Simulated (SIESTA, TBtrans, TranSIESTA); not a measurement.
# Transport through Rh(111) with the stacking steps -, part 3 of 3

Aim: how much does the transmission of Rh(111) with the stacking steps - hang on the level of theory, and what does each level cost? The current runs along the third cell vector; the first and last atoms are layers of the leads.

SIESTA 5.4.2, TranSIESTA 5.4.2 and TBtrans 5.4.2; PBE, numerical atomic orbitals (DZP), PseudoDojo norm-conserving files converted to PSML; other levels are named step by step (the session's first sound run).

So far, transmission at the Fermi level: step 4 (transmission at zero bias, case PBE, DZP) 1.50; step 6 (T(E) at 0 V, case basis SZ) 1.73; step 8 (transmission at zero bias, case basis TZP, energy shift 0.002 Ry) 1.48.

## (9) Self-consistent junction, 0 V, case basis SZP

This step: PBE, numerical atomic orbitals (SZP), PseudoDojo norm-conserving files converted to PSML; open system by non-equilibrium Green functions (TranSIESTA 5.4.2).

Changed here: basis SZP. A smaller basis is cheaper as a rule and a larger one more complete; the conductance shows what that is worth. The electrode was run again at this level first.

DEV.fdf reads:

```
SystemLabel DEV
NumberOfAtoms 14
NumberOfSpecies 1
%block ChemicalSpeciesLabel
  1 45 Rh
%endblock ChemicalSpeciesLabel
LatticeConstant 1.0 Ang
%block LatticeVectors
  2.708219 0.000000 0.000000
  1.354109 2.345386 0.000000
  0.000000 0.000000 30.957521
%endblock LatticeVectors
AtomicCoordinatesFormat Ang
%block AtomicCoordinatesAndAtomicSpecies
  0.000000 0.000000 1.105626 1
  1.354109 0.781795 3.316877 1
  2.708219 1.563591 5.528129 1
  0.000000 0.000000 7.739380 1
  1.354109 0.781795 9.950632 1
  2.708219 1.563591 12.161883 1
  1.354109 0.781795 14.373135 1
  2.708219 1.563591 16.584386 1
  0.000000 0.000000 18.795638 1
  1.354109 0.781795 21.006890 1
  2.708219 1.563591 23.218141 1
  0.000000 0.000000 25.429393 1
  1.354109 0.781795 27.640644 1
  2.708219 1.563591 29.851896 1
%endblock AtomicCoordinatesAndAtomicSpecies
XC.Functional GGA
XC.Authors PBE
PAO.BasisSize SZP
PAO.EnergyShift 0.01 Ry
PAO.SplitNorm 0.15
Mesh.Cutoff 300 Ry
ElectronicTemperature 300 K
Spin non-polarized
MaxSCFIterations 200
SCF.MustConverge true
SCF.DM.Tolerance 0.002
SCF.H.Tolerance 0.03 eV
TS.SCF.DM.Tolerance 0.0001
TS.SCF.H.Tolerance 2.205e-04 Ry
SCF.Mixer.Method Pulay
SCF.Mixer.Weight 0.05
SCF.Mixer.History 10
WriteMullikenPop 1
%block kgrid.MonkhorstPack
  10 0 0 0.0
  0 10 0 0.0
  0 0 2 0.0
%endblock kgrid.MonkhorstPack
%block TS.Elecs
  Left
  Right
%endblock TS.Elecs
%block TS.Elec.Left
  HS ELEC.TSHS
  DM-init bulk
  chemical-potential Left
  semi-inf-direction -A3
  electrode-position 1
  bulk true
  Eta 0.0001 eV
  Out-of-core true
  tbt.Out-of-core false
%endblock TS.Elec.Left
%block TS.Elec.Right
  HS ELEC.TSHS
  DM-init bulk
  chemical-potential Right
  semi-inf-direction +A3
  electrode-position end -1
  bulk true
  Eta 0.0001 eV
  Out-of-core true
  tbt.Out-of-core false
%endblock TS.Elec.Right
%block TS.ChemPots
  Left
  Right
%endblock TS.ChemPots
%block TS.ChemPot.Left
  mu V/2
  contour.eq
    begin
      C-Left
      T-Left
    end
%endblock TS.ChemPot.Left
%block TS.Contour.C-Left
  part circle
  from -100.0 eV + V/2 to -10 kT + V/2
  points 40
  method g-legendre
%endblock TS.Contour.C-Left
%block TS.Contour.T-Left
  part tail
  from prev to inf
  points 10
  method g-fermi
%endblock TS.Contour.T-Left
%block TS.ChemPot.Right
  mu -V/2
  contour.eq
    begin
      C-Right
      T-Right
    end
%endblock TS.ChemPot.Right
%block TS.Contour.C-Right
  part circle
  from -100.0 eV - V/2 to -10 kT - V/2
  points 40
  method g-legendre
%endblock TS.Contour.C-Right
%block TS.Contour.T-Right
  part tail
  from prev to inf
  points 10
  method g-fermi
%endblock TS.Contour.T-Right
TS.Elecs.Neglect.Principal true
TS.Contours.Eq.Pole 2.5 eV
%block TS.Contours.nEq
  neq
%endblock TS.Contours.nEq
%block TS.Contour.nEq.neq
  part line
  from -|V|/2 - 5 kT to |V|/2 + 5 kT
  delta 0.02 eV
  method mid-rule
%endblock TS.Contour.nEq.neq
Diag.ParallelOverK true
SaveElectrostaticPotential true
DM.UseSaveDM true
SolutionMethod transiesta
TS.Voltage 0 eV
TS.SCF.dQ.Converge false
TS.Contours.nEq.Eta 0.005 eV
```

On the command line:

```
> OMP_NUM_THREADS=1 mpirun -n 4 siesta DEV.fdf > szp.scf0.out
```

Output:

```text
[...]
initatomlists: Number of atoms, orbitals, and projectors:     14   182   252
siesta: k-grid: Number of k-points = 116
ts: Voltage                                         =    0.0000 Volts
Attempting to read DM, EDM from TSDE file... Failed...
Attempting to read DM from file... Failed...
InitMesh: MESH = 30 x 30 x 324 = 291600
[...]
iscf     Eharris(eV)        E_KS(eV)     FreeEng(eV)     dDmax    Ef(eV) dHmax(eV)
[...]
ts-scf:   10   -52140.738772   -52140.725526   -52140.725526  0.000168 -4.317093  0.063911
[...]
ts-scf:   12   -52140.794686   -52140.787701   -52140.787701  0.000062 -4.317093  0.009397
ts-q:   135.752    50.752     0.248    50.752     0.248  0.607E-03
ts-scf:   13   -52140.790468   -52140.789158   -52140.789158  0.000042 -4.317093  0.002266
[...]
SCF Convergence by DM+H criterion
max |DM_out - DM_in|         :     0.0000415751
max |H_out - H_in|      (eV) :     0.0022656679
     Q(TS) - Q(dev)          :     0.0006066564
SCF cycle converged after 13 iterations
Total charge                  [Q]  :    238.00061
Excess charge                [dQ]  :  6.06656E-04
siesta:         Total =  -44666.587238
siesta:         Fermi =      -4.317093
Job completed
```

It took 64 s on 4 MPI ranks of Arm Neoverse V2, shared host; peak memory 0.86 GiB.

The open region is not held to a fixed charge; it ends 6.1e-4 electron over neutrality, which is small.

## (10) Transmission at zero bias, case basis SZP

This step: PBE, numerical atomic orbitals (SZP), PseudoDojo norm-conserving files converted to PSML; open system by non-equilibrium Green functions (TBtrans 5.4.2).

TBT.fdf reads:

```
TS.Voltage 0 eV
%block TBT.k
  18 0 0 0.0
  0 18 0 0.0
  0 0 1 0.0
%endblock TBT.k
%block TBT.Contour.line
  from -1.02 eV to 1.02 eV
  delta 0.04 eV
  method mid-rule
%endblock TBT.Contour.line
TBT.T.Bulk true
TBT.DOS.Gf true
TBT.T.Eig 0
TBT.Elecs.Eta 0.0001 eV
%include DEV.fdf
```

On the command line:

```
> OMP_NUM_THREADS=1 mpirun -n 4 tbtrans TBT.fdf > szp.tbt0.out
```

Output:

```text
[set-up: chosen lines alone; mixer, timer, moment and ruler lines and repeats of a warning are left out throughout]
                           *  WELCOME TO TBtrans  *
reinit: Reading from file TBT.fdf
reinit: System Label: DEV
tbt: Number of transport k-points = 164
tbt: Electronic temperature (reference)             =  300.0000 K
tbt: No applied bias
tbt:           >> Electrodes <<
tbt: >> Left
tbt:   Chemical shift                               =    0.000000 eV
tbt:   Electronic temperature                       =  300.000000 K
[...]
tbt:   Chemical shift                               =    0.000000 eV
tbt:   Electronic temperature                       =  300.000000 K
tbt:   Electrode self-energy imaginary Eta          =  0.1000E-03 eV
ts:              >> TBtrans contour <<
 Left principal cell is perfect!
 Right principal cell is perfect!
Region (8): [A]-device
  [ 4 -- 11 ]
  [ 1 -- 3 ]
  [ 4 -- 6 ]
  [ 12 -- 14 ]
  [ 9 -- 11 ]
Region (4): [TRI] device region
tbt: [memory] sum of electrode and sparse: 3.422 MB
tbt: Estimated file size of DEV.TBT.nc: 5.912 MB
[...]
Currents (ensure entire Fermi function window):
Left -> Right, V [V] / I [A]:  0.00000     V /  0.00000     A
Left -> Right, V [V] / P [W]:  0.00000     V /  0.00000     W
```

Wall time 21 s (4 MPI ranks); peak memory 0.18 GiB.

One spin. Transmission against energy, zero at the Fermi level:

```
energy (eV)  transmission
     -1.000          1.32
     -0.920          1.36
     -0.840          1.37
     -0.800          1.36
     -0.720          1.35
     -0.600          1.32
     -0.520          1.41
     -0.440          1.47
     -0.320          1.41
     -0.240          1.32
     -0.160          1.29
     -0.040          1.48
      0.000          1.49
      0.040          1.55
      0.160          1.56
      0.200          1.62
      0.240          1.53
      0.320          1.51
      0.440          1.15
      0.520         0.948
      0.600         0.757
      0.720         0.544
      0.800         0.480
      0.920         0.515
      1.000         0.511
```

The conductance is 1.50 G0, within 0.5 % of that of the case PBE, DZP. By hand: Mott's formula S = −(π²k²T/3e) d ln T/dE has the factor 7.33 µV/K × eV at 300 K; T(−0.05 eV) = 1.466 and T(+0.05 eV) = 1.560 give a slope of 0.622 per eV and S ≈ -4.56 µV/K, against -4.47 from the full integral. Per area that is a resistance of 5.4e-4 Ω µm², or 0.0955 fΩ m² once the contact resistance of the lead's 1.825 channels (thermal mean) is taken off.

## (11) The junction at zero bias, case two zetas on s and p semicore shells

This step: PBE, numerical atomic orbitals (DZP), PseudoDojo norm-conserving files converted to PSML; open system by non-equilibrium Green functions (TranSIESTA 5.4.2).

Changed here: two zetas on s and p semicore shells. A second zeta on the semicore shells lowers the energy and can shift d bands. The electrode was run again at this level first.

DEV.fdf: that of step 9 with these lines changed.

```diff
@@ -31,3 +31,3 @@
 XC.Authors PBE
-PAO.BasisSize SZP
+PAO.BasisSize DZP
 PAO.EnergyShift 0.01 Ry
@@ -47,2 +47,13 @@
 WriteMullikenPop 1
+%block PAO.Basis
+Rh 4
+  n=4 0 2
+    0.0 0.0
+  n=5 0 2 P 1
+    0.0 0.0
+  n=4 1 2
+    0.0 0.0
+  n=4 2 2
+    0.0 0.0
+%endblock PAO.Basis
 %block kgrid.MonkhorstPack
```

On the command line:

```
> OMP_NUM_THREADS=1 mpirun -n 4 siesta DEV.fdf > semicore.scf0.out
```

Output:

```text
[...]
initatomlists: Number of atoms, orbitals, and projectors:     14   322   252
siesta: k-grid: Number of k-points = 116
ts: Voltage                                         =    0.0000 Volts
Attempting to read DM, EDM from TSDE file... Failed...
Attempting to read DM from file... Failed...
InitMesh: MESH = 30 x 30 x 324 = 291600
[...]
iscf     Eharris(eV)        E_KS(eV)     FreeEng(eV)     dDmax    Ef(eV) dHmax(eV)
[...]
ts-scf:   67   -52164.215736   -52164.213824   -52164.213824  0.000221 -4.353765  0.003410
[...]
ts-scf:   69   -52164.209210   -52164.210377   -52164.210377  0.000128 -4.353765  0.001501
ts-q:   135.550    50.550     0.450    50.550     0.450  0.707E-03
ts-scf:   70   -52164.208426   -52164.209404   -52164.209404  0.000080 -4.353765  0.001178
[...]
SCF Convergence by DM+H criterion
max |DM_out - DM_in|         :     0.0000795505
max |H_out - H_in|      (eV) :     0.0011779458
     Q(TS) - Q(dev)          :     0.0007073065
SCF cycle converged after 70 iterations
Total charge                  [Q]  :    238.00071
Excess charge                [dQ]  :  7.07306E-04
siesta:         Total =  -44672.189448
siesta:         Fermi =      -4.353765
Job completed
```

Elapsed: 8.7 min, on 4 MPI ranks; peak memory 0.98 GiB.

The open region is not held to a fixed charge; it ends 7.1e-4 electron over neutrality, which is small.

## (12) Transmission at zero bias, case two zetas on s and p semicore shells

This step: PBE, numerical atomic orbitals (DZP), PseudoDojo norm-conserving files converted to PSML; open system by non-equilibrium Green functions (TBtrans 5.4.2).

TBT.fdf is that of step 10.

On the command line:

```
> OMP_NUM_THREADS=1 mpirun -n 4 tbtrans TBT.fdf > semicore.tbt0.out
```

Output:

```text
[set-up: chosen lines alone; mixer, timer, moment and ruler lines and repeats of a warning are left out throughout]
                           *  WELCOME TO TBtrans  *
reinit: Reading from file TBT.fdf
reinit: System Label: DEV
tbt: Number of transport k-points = 164
tbt: Electronic temperature (reference)             =  300.0000 K
tbt: No applied bias
tbt:           >> Electrodes <<
tbt: >> Left
tbt:   Chemical shift                               =    0.000000 eV
tbt:   Electronic temperature                       =  300.000000 K
[...]
tbt:   Electronic temperature                       =  300.000000 K
tbt:   Electrode self-energy imaginary Eta          =  0.1000E-03 eV
ts:              >> TBtrans contour <<
 Left principal cell is perfect!
 Right principal cell is perfect!
Region (8): [A]-device
  [ 4 -- 11 ]
  [ 1 -- 3 ]
  [ 4 -- 6 ]
  [ 12 -- 14 ]
  [ 9 -- 11 ]
Region (4): [TRI] device region
tbt: [memory] sum of electrode and sparse: 6.587 MB
tbt: Estimated file size of DEV.TBT.nc: 10.380 MB
[...]
Currents (ensure entire Fermi function window):
Left -> Right, V [V] / I [A]:  0.00000     V /  0.00000     A
Left -> Right, V [V] / P [W]:  0.00000     V /  0.00000     W
```

Wall time 80 s (4 MPI ranks); peak memory 0.23 GiB.

One spin. The transmission by energy, zero at the Fermi level:

```
energy (eV)  transmission
     -1.000          1.31
     -0.960          1.32
     -0.880          1.34
     -0.840          1.33
     -0.800          1.33
     -0.720          1.30
     -0.680          1.26
     -0.640          1.24
     -0.560          1.35
     -0.520          1.41
     -0.440          1.46
     -0.400          1.38
     -0.360          1.38
     -0.280          1.34
     -0.240          1.33
     -0.200          1.31
     -0.120          1.36
     -0.080          1.41
     -0.040          1.46
      0.000          1.49
      0.040          1.53
      0.080          1.56
      0.120          1.59
      0.200          1.59
      0.240          1.56
      0.280          1.58
      0.360          1.35
      0.400          1.18
      0.440          1.15
      0.520         0.936
      0.560         0.906
      0.640         0.733
      0.680         0.652
      0.720         0.560
      0.800         0.513
      0.840         0.519
      0.880         0.532
      0.960         0.518
      1.000         0.518
```

The conductance is 1.49 G0, 0.95 % under that of the case PBE, DZP. By hand: Mott's formula S = −(π²k²T/3e) d ln T/dE has the factor 7.33 µV/K × eV at 300 K; T(−0.05 eV) = 1.446 and T(+0.05 eV) = 1.539 give a slope of 0.627 per eV and S ≈ -4.59 µV/K, against -4.58 from the full integral. Per area that is a resistance of 5.5e-4 Ω µm², or 0.0947 fΩ m² once the contact resistance of the lead's 1.799 channels (thermal mean) is taken off.

## (13) The ladder of levels

This step: transmission of one junction over levels of basis, functional and code, with cost (SIESTA post-processed).

The levels are set side by side. They share one geometry, unless a row names other leads, so they differ by the settings that each row names.

Times from shared hosts. Ladder, by row:

```
                               level  program  T at E_F, sum over listed spins  conductance (G0)  r.m.s. of T(E) from the first row  core-minutes, all zero-bias steps
                            PBE, DZP  TBtrans                            1.497             1.503                                  0                              14.46
                            basis SZ  TBtrans                            1.735             1.691                             0.1929                               2.61
    basis TZP, energy shift 0.002 Ry  TBtrans                            1.484             1.486                             0.0184                              85.66
                           basis SZP  TBtrans                            1.495             1.505                           0.009391                               6.01
two zetas on s and p semicore shells  TBtrans                            1.486             1.489                            0.01994                              41.11
```

1e-10 stands for smaller values and for energies where a level's lead has no channel. Transmission against energy, zero at the Fermi level:

```
energy (eV)  PBE, DZP  basis SZ  basis TZP, energy shift 0.002 Ry  basis SZP  two zetas on s and p semicore shells
     -1.000      1.31      1.64                              1.29       1.32                                  1.31
     -0.920      1.36      1.64                              1.33       1.36                                  1.34
     -0.840      1.36      1.64                              1.34       1.37                                  1.33
     -0.720      1.34      1.58                              1.31       1.35                                  1.30
     -0.560      1.36      1.71                              1.34       1.39                                  1.35
     -0.440      1.47      1.70                              1.46       1.47                                  1.46
     -0.280      1.35      1.52                              1.36       1.35                                  1.34
     -0.160      1.29      1.56                              1.28       1.29                                  1.28
      0.000      1.50      1.73                              1.48       1.49                                  1.49
      0.160      1.57      1.57                              1.57       1.56                                  1.56
      0.200      1.62      1.62                              1.60       1.62                                  1.59
      0.280      1.58      1.58                              1.58       1.58                                  1.58
      0.440      1.15      1.11                              1.13       1.15                                  1.15
      0.560     0.879     0.846                             0.872      0.884                                 0.906
      0.720     0.546     0.612                             0.541      0.544                                 0.560
      0.840     0.483     0.534                             0.510      0.480                                 0.519
      1.000     0.510     0.513                             0.512      0.511                                 0.518
```

## (14) What came out

```
conductance, PBE, DZP                             : 1.50 G₀
conductance, basis SZ                             : 1.69 G₀
conductance, basis TZP, energy shift 0.002 Ry     : 1.49 G₀
conductance, basis SZP                            : 1.50 G₀
conductance, two zetas on s and p semicore shells : 1.49 G₀
```

The conductance is 1.50 G0 by PBE, DZP and spans 1.49 (basis TZP, energy shift 0.002 Ry) to 1.69 G0 (basis SZ) over the 5 levels of the ladder counted here; side tests aren't counted. So the choice moves it by 14 %; the share of each level's own lead channels that is reflected runs from 16 to 18 %. In the case PBE, DZP the junction passes 83 % of what the lead's channels allow. Among rungs that give a conductance the cost spans 2.6 to 86 core-minutes on shared hosts, where costs within about 30 % count as alike and the number of cycles enters too; among the ladder's rungs the cheapest within 10 % of the conductance by PBE, DZP is basis SZP, a match at the Fermi level that need not hold over the whole curve. The geometry stands as built, unrelaxed. The transverse mesh and the energy step were not refined, so the conductance is not shown to be converged. TranSIESTA warns that the electrodes have fewer than the 20 k-points along the current that it recommends. Of the session's 19 records, 7 are not shown: repeated electrode runs and relaxations, cycles of the same form as earlier ones, some side tests of settings, or summaries that rest on unsound runs.

[Logs are printed without paths, hosts, clocks, repeated set-up lines and the standing remarks that a program may print on its own settings, such as how far it seeks lower states.]

[Hosts, paths, dates, database ids (printed as entryN), source tags and the programs' standing remarks are cut or masked in the printed files.]

[The hand estimate by Mott's formula is printed only where it lies within 25 % of the full integral.]
